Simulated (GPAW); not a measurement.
Records of electronic-structure calculations.

```
Screening of a field by a 7-layer slab of Ti(0001)
1.0
     2.95000    0.00000    0.00000
     1.47500    2.55477    0.00000
     0.00000    0.00000   30.05380
Ti
7
Direct
  0.00000 0.00000 0.26619
  0.66667 0.66667 0.34413
  0.00000 0.00000 0.42206
  0.66667 0.66667 0.49944
  0.00000 0.00000 0.57599
  0.66667 0.66667 0.65549
  0.00000 0.00000 0.72775
# method: GPAW, PAW setups; slab in vacuum (and 2 further levels or steps)
# program: GPAW 26.7.0
# settings of one run: mode pw, cutoff 400 eV, PBE, k mesh (12, 12), fermi-dirac smearing, smearing width 0.1 eV, nbands 160, dipole on, probe 5.8 Å
# cost: 9 runs, 70 min in all on 1 thread of AMD EPYC 9R45, shared host (the runs of this entry)
# notes: The runs had no spin polarisation, so a magnetic state, which thin layers of d-metal atoms can have, wasn’t tested. The in-plane lattice was kept as typed, which isn’t the functional’s own and leaves some strain; spin-orbit coupling and temperature are left out.
# work function, upper and lower face: 4.378 and 4.418 eV
# dipole along the normal: 0.00156 e Å
# induced dipole per field: 0.768 e Å per V/Å
# out-of-plane polarisability per area, α/(ε0 A): 18.5 Å
```

[Logs are printed without paths, hosts, clocks, repeated set-up lines and the standing remarks that a program may print on its own settings, such as how far it seeks lower states.]

[Hosts, paths, dates, database ids (printed as entryN), source tags and the programs' standing remarks are cut or masked in the printed files.]
